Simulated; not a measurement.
# Diamond-structure Si, size series (64 atoms): a short ab initio trajectory

How do the atoms of diamond-structure Si, size series (64 atoms) move, and what local order do they keep?

Calculated with an electronic-structure code; Kohn-Sham DFT, LDA, PAW (set soft_2), plane waves.

**1. Set-up**

The cell holds 64 atoms: 64 Si. Cell: a = 10.862 Å, b = 10.862 Å, c = 10.862 Å, α = 90.0°, β = 90.0°, γ = 90.0°. It derives from Si (diamond-structure), repeated 2×2×2. Diamond-structure Si (a = 5.431 Å), 2 x 2 x 2 conventional cells; every coordinate displaced by a Gaussian of 0.05 Å.

What the set-up can't give: Only the Γ point is sampled, in a cell whose shortest periodic width is 11 Å.

**2. Dynamics at 300 K**

A Nosé–Hoover thermostat steers the temperature while disturbing the dynamics little. The time step is 2.0 fs.

Contents of input.yaml:

```yaml
crystal:
  lattice:
    - [10.862, 0.0, 0.0]
    - [0.0, 10.862, 0.0]
    - [0.0, 0.0, 10.862]
  atoms:
    - { symbol: Si, position: [0.99533, 0.99994, 0.99277] }
    - { symbol: Si, position: [0.12696, 0.12429, 0.1264] }
    - { symbol: Si, position: [0.99322, 0.24961, 0.25257] }
    - { symbol: Si, position: [0.1252, 0.36758, 0.38281] }
    - { symbol: Si, position: [0.2477, 0.00456, 0.24686] }
    - { symbol: Si, position: [0.38095, 0.12813, 0.37958] }
    - { symbol: Si, position: [0.25606, 0.25274, 0.9991] }
    - { symbol: Si, position: [0.37749, 0.37047, 0.12687] }
    - { symbol: Si, position: [0.00351, 0.00106, 0.49773] }
    - { symbol: Si, position: [0.12868, 0.12697, 0.62361] }
    - { symbol: Si, position: [0.99679, 0.24262, 0.75316] }
    - { symbol: Si, position: [0.1221, 0.37758, 0.87526] }
    - { symbol: Si, position: [0.24761, 0.00189, 0.75962] }
    - { symbol: Si, position: [0.38551, 0.12171, 0.87194] }
    - { symbol: Si, position: [0.25531, 0.25408, 0.49695] }
    - { symbol: Si, position: [0.37626, 0.37505, 0.6235] }
    - { symbol: Si, position: [0.00502, 0.50971, 0.99868] }
    - { symbol: Si, position: [0.13127, 0.62954, 0.12643] }
    - { symbol: Si, position: [0.00063, 0.74648, 0.25164] }
    - { symbol: Si, position: [0.11337, 0.86621, 0.37427] }
    - { symbol: Si, position: [0.24719, 0.49187, 0.24651] }
    - { symbol: Si, position: [0.37308, 0.62356, 0.37532] }
    - { symbol: Si, position: [0.24599, 0.74971, 0.00109] }
    - { symbol: Si, position: [0.37259, 0.87856, 0.12788] }
    - { symbol: Si, position: [0.00072, 0.49734, 0.49667] }
    - { symbol: Si, position: [0.12115, 0.62727, 0.62939] }
    - { symbol: Si, position: [0.99959, 0.75121, 0.75563] }
    - { symbol: Si, position: [0.12695, 0.87666, 0.87445] }
    - { symbol: Si, position: [0.2506, 0.50524, 0.75774] }
    - { symbol: Si, position: [0.3788, 0.62357, 0.87201] }
    - { symbol: Si, position: [0.24989, 0.74992, 0.51264] }
    - { symbol: Si, position: [0.37838, 0.8733, 0.6283] }
    - { symbol: Si, position: [0.49579, 0.00098, 0.00397] }
    - { symbol: Si, position: [0.6218, 0.11743, 0.11653] }
    - { symbol: Si, position: [0.4916, 0.24375, 0.26093] }
    - { symbol: Si, position: [0.62974, 0.37434, 0.38309] }
    - { symbol: Si, position: [0.75265, 0.00049, 0.23864] }
    - { symbol: Si, position: [0.88044, 0.12661, 0.36955] }
    - { symbol: Si, position: [0.74915, 0.24712, 0.99834] }
    - { symbol: Si, position: [0.87405, 0.37183, 0.12809] }
    - { symbol: Si, position: [0.49352, 0.99974, 0.50045] }
    - { symbol: Si, position: [0.62943, 0.11662, 0.62935] }
    - { symbol: Si, position: [0.5028, 0.24749, 0.75264] }
    - { symbol: Si, position: [0.62203, 0.38162, 0.87271] }
    - { symbol: Si, position: [0.74866, 0.9986, 0.75638] }
    - { symbol: Si, position: [0.86833, 0.12749, 0.86971] }
    - { symbol: Si, position: [0.75262, 0.24352, 0.50457] }
    - { symbol: Si, position: [0.87069, 0.37965, 0.62611] }
    - { symbol: Si, position: [0.50732, 0.50172, 0.99604] }
    - { symbol: Si, position: [0.62544, 0.62761, 0.124] }
    - { symbol: Si, position: [0.50522, 0.7442, 0.25002] }
    - { symbol: Si, position: [0.62324, 0.87596, 0.37282] }
    - { symbol: Si, position: [0.75351, 0.4958, 0.25225] }
    - { symbol: Si, position: [0.87307, 0.62981, 0.37002] }
    - { symbol: Si, position: [0.75703, 0.7518, 0.99343] }
    - { symbol: Si, position: [0.88726, 0.87773, 0.12319] }
    - { symbol: Si, position: [0.49937, 0.49773, 0.49797] }
    - { symbol: Si, position: [0.6289, 0.62542, 0.62084] }
    - { symbol: Si, position: [0.50115, 0.75789, 0.7519] }
    - { symbol: Si, position: [0.6183, 0.8691, 0.87591] }
    - { symbol: Si, position: [0.74857, 0.49777, 0.76058] }
    - { symbol: Si, position: [0.87151, 0.62143, 0.87622] }
    - { symbol: Si, position: [0.74355, 0.75373, 0.50401] }
    - { symbol: Si, position: [0.87111, 0.87543, 0.61925] }
kpoints:
  mp_grid: { grid: [1, 1, 1] }
hamiltonian:
  xc: lda
scf:
  occupations: { method: fermi_dirac, width: 0.05 }
output:
  forces: true
md:
  timestep: 2.0
  n_steps: 484
  ensemble: nvt_nose_hoover
  temperature: 300
  initial_velocities: maxwell_boltzmann
  seed: 4382
```

Command:

```
$ dft run input.yaml --threads 4 --pin off --max-ram 8192MiB --backend cpu --events-out ev --progress --plain --runs-dir out
```

Log:

```text
Warning: md: disabling space-group detection — thermal motion breaks the input geometry's symmetry, so no spatial operation reduces the k-mesh or symmetrises the density; time reversal is kept, so that k and −k are solved as one point where they differ and the mesh holds both, and exact exchange and, on two spinor components, a DFT+U term hold to it where the run has them: [...]
Engine: dft, x86_64-unknown-linux-gnu
Pseudopotentials: kind: paw
Pseudopotential: Si, paw, valence charge 4, recommended cutoff 420 eV (normal), Si.paw
[... 3 lines on functional and potentials left out ...]
Crystal: 64 atoms, lattice volume = 1281.532 Å³
Basis set: ecut = 420 eV, 25173 PW (Γ)
Bands: 192, of which v1, the nominal top of the filled ones, is band 128 counted from 1 (127 counted from 0)
Symmetry: 1 space group operations
k-points: 1
[... 4 lines on functional and potentials left out ...]
Initial density: superposition of atomic densities (neutral atoms: chi_scale 0, normalization atom), corrected by the library's trained network
Initial wavefunctions: pseudopotential atomic-orbital guess
Functional: x = slater, c = lda
SCF iter   1: F=—  HF=-38943.370106 eV  |F-HF|=—  |Δ(HF+E_count)|=         —  Δρ=3.91e-3  dr2=2.08e-1  ethr=1.77e-3  ⟨swp⟩=7.0  Hψ=977  notcnv=0  defer=18
preconditioner: auto → Resta (q_TF=auto, 2.086 Å⁻¹)  ε∞=5.5  [insulator: Δε(μ)=0.378 eV  Ē_g=7.817 eV  σ=0.050 eV  W_gap=0.95  n_scr=202 (ndim 8)  ℏωp=16.6 eV  f_vac=0.000  D(μ)=2.77/eV (n_scr^D=6)  ε∞_Penn≈5.5]
SCF iter   2: F=—  HF=-38943.304043 eV  |F-HF|=—  |Δ(HF+E_count)|=   6.61e-2  Δρ=2.17e-3  dr2=6.83e-2  ethr=8.13e-5  ⟨swp⟩=1.0  Hψ=221  notcnv=0  defer=33
SCF iter   3: F=—  HF=-38943.272528 eV  |F-HF|=—  |Δ(HF+E_count)|=   3.15e-2  Δρ=2.09e-4  dr2=4.41e-4  ethr=2.67e-5  ⟨swp⟩=2.0  Hψ=284  notcnv=0  defer=33
SCF iter   4: F=—  HF=-38943.272420 eV  |F-HF|=—  |Δ(HF+E_count)|=   1.08e-4  Δρ=5.91e-5  dr2=3.99e-5  ethr=1.72e-7  ⟨swp⟩=2.0  Hψ=240  notcnv=0  defer=33
SCF iter   5: F=—  HF=-38943.271861 eV  |F-HF|=—  |Δ(HF+E_count)|=   5.59e-4  Δρ=9.75e-6  dr2=4.63e-6  ethr=1.56e-8  ⟨swp⟩=3.0  Hψ=331  notcnv=0  defer=33
SCF iter   6: F=—  HF=-38943.271860 eV  |F-HF|=—  |Δ(HF+E_count)|=   4.38e-7  Δρ=3.27e-6  dr2=2.83e-7  ethr=1.81e-9  ⟨swp⟩=2.0  Hψ=204  notcnv=0  defer=33
SCF iter   7: F=-38943.271861 eV  HF=-38943.271861 eV  |F-HF|=1.26e-8  |Δ(HF+E_count)|=   2.14e-8  Δρ=9.48e-7  dr2=2.75e-8  ethr=2.50e-11  ⟨swp⟩=4.0  Hψ=536  notcnv=0
SCF 1 converged in 7 iterations: F = -38943.271861 eV  dr2 = 2.75e-8
  greatest PAW one-centre occupation: 0.639 electrons in one spin orbital (limit 2), on the Si atom at site 5 (counted from 0), in its partial waves of l = 0
md step     0: t =     0.00 fs  T =   300.0 K  F+E_penalty+E_count = -38943.27186051 eV  E_kin = 2.443014 eV  conserved = -38940.82884653 eV  (7 SCF iters)
[... from here on, the SCF cycles and remarks between the steps are left out ...]
md step     1: t =     2.00 fs  T =   303.8 K  F+E_penalty+E_count = -38943.30315205 eV  E_kin = 2.473747 eV  conserved = -38940.82940180 eV  (6 SCF iters)
md step     2: t =     4.00 fs  T =   314.2 K  F+E_penalty+E_count = -38943.38923429 eV  E_kin = 2.558840 eV  conserved = -38940.83035653 eV  (6 SCF iters)
md step     3: t =     6.00 fs  T =   329.5 K  F+E_penalty+E_count = -38943.51497986 eV  E_kin = 2.683298 eV  conserved = -38940.83150400 eV  (6 SCF iters)
md step     4: t =     8.00 fs  T =   347.4 K  F+E_penalty+E_count = -38943.66200252 eV  E_kin = 2.828784 eV  conserved = -38940.83267317 eV  (7 SCF iters)
md step     5: t =    10.00 fs  T =   365.5 K  F+E_penalty+E_count = -38943.81138029 eV  E_kin = 2.976338 eV  conserved = -38940.83374048 eV  (3 SCF iters)
md step     6: t =    12.00 fs  T =   381.7 K  F+E_penalty+E_count = -38943.94561546 eV  E_kin = 3.108362 eV  conserved = -38940.83462779 eV  (3 SCF iters)
md step     7: t =    14.00 fs  T =   394.2 K  F+E_penalty+E_count = -38944.04998568 eV  E_kin = 3.210011 eV  conserved = -38940.83528526 eV  (3 SCF iters)
md step     8: t =    16.00 fs  T =   401.6 K  F+E_penalty+E_count = -38944.11353839 eV  E_kin = 3.270248 eV  conserved = -38940.83567007 eV  (3 SCF iters)
md step     9: t =    18.00 fs  T =   403.1 K  F+E_penalty+E_count = -38944.12982809 eV  E_kin = 3.282600 eV  conserved = -38940.83575425 eV  (3 SCF iters)
md step    10: t =    20.00 fs  T =   398.6 K  F+E_penalty+E_count = -38944.09732068 eV  E_kin = 3.245560 eV  conserved = -38940.83554299 eV  (7 SCF iters)
md step    11: t =    22.00 fs  T =   388.4 K  F+E_penalty+E_count = -38944.01933116 eV  E_kin = 3.162534 eV  conserved = -38940.83506921 eV  (3 SCF iters)
md step    12: t =    24.00 fs  T =   373.5 K  F+E_penalty+E_count = -38943.90345185 eV  E_kin = 3.041246 eV  conserved = -38940.83439497 eV  (3 SCF iters)
md step    13: t =    26.00 fs  T =   355.2 K  F+E_penalty+E_count = -38943.76056678 eV  E_kin = 2.892734 eV  conserved = -38940.83359851 eV  (3 SCF iters)
md step    14: t =    28.00 fs  T =   335.3 K  F+E_penalty+E_count = -38943.60362209 eV  E_kin = 2.730103 eV  conserved = -38940.83275720 eV  (3 SCF iters)
md step    15: t =    30.00 fs  T =   315.2 K  F+E_penalty+E_count = -38943.44631731 eV  E_kin = 2.567180 eV  conserved = -38940.83194664 eV  (3 SCF iters)
md step    16: t =    32.00 fs  T =   296.8 K  F+E_penalty+E_count = -38943.30182774 eV  E_kin = 2.417216 eV  conserved = -38940.83123774 eV  (3 SCF iters)
md step    17: t =    34.00 fs  T =   281.4 K  F+E_penalty+E_count = -38943.18162856 eV  E_kin = 2.291707 eV  conserved = -38940.83069413 eV  (3 SCF iters)
md step    18: t =    36.00 fs  T =   270.1 K  F+E_penalty+E_count = -38943.09447273 eV  E_kin = 2.199376 eV  conserved = -38940.83036636 eV  (3 SCF iters)
md step    19: t =    38.00 fs  T =   263.5 K  F+E_penalty+E_count = -38943.04559193 eV  E_kin = 2.145393 eV  conserved = -38940.83028686 eV  (3 SCF iters)
md step    20: t =    40.00 fs  T =   261.7 K  F+E_penalty+E_count = -38943.03621972 eV  E_kin = 2.130925 eV  conserved = -38940.83046074 eV  (6 SCF iters)
md step    21: t =    42.00 fs  T =   264.4 K  F+E_penalty+E_count = -38943.06355105 eV  E_kin = 2.153121 eV  conserved = -38940.83085421 eV  (3 SCF iters)
md step    22: t =    44.00 fs  T =   270.8 K  F+E_penalty+E_count = -38943.12121634 eV  E_kin = 2.205578 eV  conserved = -38940.83141381 eV  (3 SCF iters)
md step    23: t =    46.00 fs  T =   279.9 K  F+E_penalty+E_count = -38943.20023863 eV  E_kin = 2.279314 eV  conserved = -38940.83206194 eV  (3 SCF iters)
[...]
md step   477: t =   954.00 fs  T =   277.1 K  F+E_penalty+E_count = -38944.05221323 eV  E_kin = 2.256742 eV  conserved = -38940.83528547 eV  (3 SCF iters)
md step   478: t =   956.00 fs  T =   274.7 K  F+E_penalty+E_count = -38944.03164913 eV  E_kin = 2.236989 eV  conserved = -38940.83507807 eV  (3 SCF iters)
md step   479: t =   958.00 fs  T =   272.1 K  F+E_penalty+E_count = -38944.00986228 eV  E_kin = 2.216178 eV  conserved = -38940.83485554 eV  (3 SCF iters)
md step   480: t =   960.00 fs  T =   269.9 K  F+E_penalty+E_count = -38943.99038700 eV  E_kin = 2.197808 eV  conserved = -38940.83466714 eV  (6 SCF iters)
md step   481: t =   962.00 fs  T =   268.3 K  F+E_penalty+E_count = -38943.97627630 eV  E_kin = 2.184904 eV  conserved = -38940.83455425 eV  (3 SCF iters)
md step   482: t =   964.00 fs  T =   267.6 K  F+E_penalty+E_count = -38943.96940994 eV  E_kin = 2.179325 eV  conserved = -38940.83454990 eV  (3 SCF iters)
md step   483: t =   966.00 fs  T =   267.9 K  F+E_penalty+E_count = -38943.97006774 eV  E_kin = 2.181358 eV  conserved = -38940.83465489 eV  (3 SCF iters)
md step   484: t =   968.00 fs  T =   268.9 K  F+E_penalty+E_count = -38943.97692267 eV  E_kin = 2.189718 eV  conserved = -38940.83483442 eV  (6 SCF iters)
SCF converged after 6 iterations
Free energy (F): -38943.976923 eV
Harris-Foulkes:  -38943.976923 eV  (|F-HF|=2.09e-8)
Internal energy: -38943.940189 eV  (E = F + TS)
E sigma→0 (E₀):  -38943.958556 eV
Entropy (-TS):   -0.036734 eV (-0.574 meV/atom)
Fermi energy:    6.373081 eV
--- Per-component energies (eV) ---
  E_band       = 267.023471
  E_kinetic    = 2612.008368
  E_local      = -1845.782536  (includes V_loc(G=0)·N_el)
  E_nonlocal   = 1727.366872
  E_hartree    = 490.196492
  E_xc         = -3508.367935
  E_vxc        = -3018.155316  (∫ρ·V_xc dr)
  E_paw        = -31117.750701  (= ΣΔE_a)
  E_vpaw       = -188.807105  (= ΣTr[D̂ρ^β])
  E_aug_tail   = 0.000352  (compensation charges beyond the density's cutoff)
  E_ewald      = -7307.008267
  E_core_change = 5.397166  (= ΣΔE_core)
  E_smearing   = -0.036734  (= −TS)
  E_closure    = -0.000000  (closes the sum)
  Σ components = -38943.976923   (vs F -38943.976923, Δ=0.00e0)
--- Forces (eV/Å), atoms counted from 1 ---
  atom   1  Si    -0.12539371    -0.14841290     0.63992298
  atom   2  Si     0.83422854     0.08613149    -0.52023992
  atom   3  Si     0.65988603     0.38527631    -0.47520816
  atom   4  Si     0.15430264    -0.18264612    -0.34085040
  atom   5  Si    -0.94289644    -1.15942258     0.21992673
  atom   6  Si     0.73072959    -0.38538462    -0.49472198
  atom   7  Si    -0.49402727     0.73109970     0.97507083
  atom   8  Si    -0.50489547    -0.84869708     0.68611494
  atom   9  Si    -0.13255428    -0.59775916    -0.52119432
  atom  10  Si    -0.50727423     0.27913522     0.72529740
  atom  11  Si     0.25952548     0.62575366    -0.60951841
  atom  12  Si    -0.58783332    -0.66552026     0.29452350
  atom  13  Si     0.37484580     0.86765084     0.32142569
  atom  14  Si    -0.15287949    -0.42066371    -0.47742182
[...]
atom  63  Si     0.07683145     0.31117496     0.16920274
  atom  64  Si    -0.29803104     0.05741762    -0.24242271
  max |Σ_I F_I| component: 2.69e-5 eV/Å
--- MD trajectory: 484 steps, t = 0.0 → 968.0 fs ---
  final state: T = 268.9 K   F+E_penalty+E_count = -38943.97692267 eV   E_kin = 2.189718 eV
  conserved energy: peak-to-peak 8.864e-3 eV (1.385e-4 eV/atom) over 968.0 fs
```

It took 27 min on 4 threads of Intel Xeon Platinum 8488C (Sapphire Rapids), shared host; peak memory 1 GiB.

The program notes that it switched symmetry off.

Rows from the run:

| time (fs) | T (K) | potential (meV/atom) | conserved (meV/atom) |
| --- | --- | --- | --- |
| 0.0 | 300 | 0.0 | 0.00 |
| 64.0 | 312 | -3.7 | -0.07 |
| 130.0 | 312 | -8.0 | -0.08 |
| 194.0 | 304 | -12.9 | -0.12 |
| 258.0 | 275 | -11.6 | -0.11 |
| 322.0 | 288 | -12.6 | -0.11 |
| 388.0 | 283 | -10.0 | -0.09 |
| 452.0 | 256 | -4.3 | -0.07 |
| 516.0 | 299 | -6.5 | -0.06 |
| 580.0 | 312 | -6.0 | -0.08 |
| 646.0 | 329 | -6.6 | -0.08 |
| 710.0 | 339 | -7.6 | -0.08 |
| 774.0 | 273 | -2.3 | -0.04 |
| 838.0 | 280 | -8.7 | -0.09 |
| 904.0 | 293 | -13.6 | -0.12 |
| 968.0 | 269 | -11.0 | -0.09 |

Mean square displacement from the first frame to the last: Si 0.012 Å².

Table of mean square displacement, Si by time lag:

time lag (fs), mean square displacement, Si (Å²) and a bar:
```
        2     0.0001 
       22     0.0101 ##########
       42     0.0208 #####################
       62     0.0213 ######################
      102     0.0293 ##############################
      122     0.0278 ############################
      142     0.0222 #######################
      162     0.0235 ########################
      182     0.0260 ###########################
      202     0.0230 ########################
      222     0.0217 ######################
      262     0.0198 ####################
      282     0.0135 ##############
      302     0.0133 ##############
      322     0.0150 ###############
      342     0.0133 ##############
      362     0.0149 ###############
      382     0.0224 #######################
      422     0.0262 ###########################
      442     0.0247 #########################
      462     0.0227 #######################
      484     0.0182 ###################
```

Over the second half of 968 fs the temperature averages 299 K with swings of 25 K r.m.s. The conserved energy stays within 0.14 meV/atom, peak to peak. The atoms reach a mean square displacement of 0.012 Å² at the end; the farthest move is 0.20 Å. Over this window the atoms only vibrate about their places. The run spans 0.97 ps, too short for its means to be equilibrium values.

**3. Distances and neighbours late in the run**

The g(r) is a mean over the second half; what follows it is taken at the last frame.

Density 2.33 g/cm³, 20.02 Å³ an atom.

Mean of 14 frames. Pair distribution function in bins of 0.2 Å:

| r (Å) | total |
| --- | --- |
| 2.20 | 1.12 |
| 2.40 | 4.61 |
| 2.60 | 0.03 |
| 2.80 | 0.00 |
| 3.00 | 0.00 |
| 3.20 | 0.00 |
| 3.40 | 0.00 |
| 3.60 | 0.27 |
| 3.80 | 4.75 |
| 4.00 | 1.47 |
| 4.20 | 0.05 |
| 4.40 | 2.25 |
| 4.60 | 2.37 |
| 4.80 | 0.05 |
| 5.00 | 0.00 |
| 5.20 | 0.11 |
| 5.40 | 1.19 |
| 5.60 | 0.33 |
| 5.80 | 1.14 |
| 6.00 | 1.56 |
| 6.20 | 0.03 |
| 6.40 | 0.16 |
| 6.60 | 2.96 |
| 6.80 | 1.29 |
| 7.00 | 1.72 |
| 7.20 | 0.76 |
| 7.40 | 0.03 |
| 7.60 | 0.95 |

Bonds by pair of elements; cutoffs follow the first minimum of g(r), held within bounds set by covalent radii, and pairs that aren't listed don't count as bonded:

| pair A-B | cutoff (Å) | bonds | mean length (Å) | spread (Å) | shortest (Å) | B about A | A about B |
| --- | --- | --- | --- | --- | --- | --- | --- |
| Si-Si | 2.83 | 128 | 2.35 | 0.055 | 2.21 | 4 | 4 |

How many atoms have how many bonded neighbours:

| element | mean | 4 |
| --- | --- | --- |
| Si | 4 | 64 |

Bond angles (no mean is given where the spread exceeds 20°):

| angle | count | mean (°) | spread (°) |
| --- | --- | --- | --- |
| Si-Si-Si | 384 | 109 | 2.9 |

Rings of the network by King's shortest-path rule, up to 12 atoms, one path for each pair of neighbours; H, halogens, alkali and alkaline-earth atoms are left out, and the last column divides by all other atoms, bonded or not:

| ring size (atoms) | rings | per network atom |
| --- | --- | --- |
| 6 | 127 | 1.98 |

With the cutoffs above, all Si atoms have 4 bonded neighbours. The Si-Si-Si angle averages 109° with a spread of 3°. All rings counted have 6 atoms.

(Part 1 of 2 ends here.)

[Logs are printed without paths, hosts, clocks, repeated set-up lines and the standing remarks that a program may print on its own settings, such as how far it seeks lower states.]

[Hosts, paths, dates, database ids (printed as entryN), source tags and the programs' standing remarks are cut or masked in the printed files.]
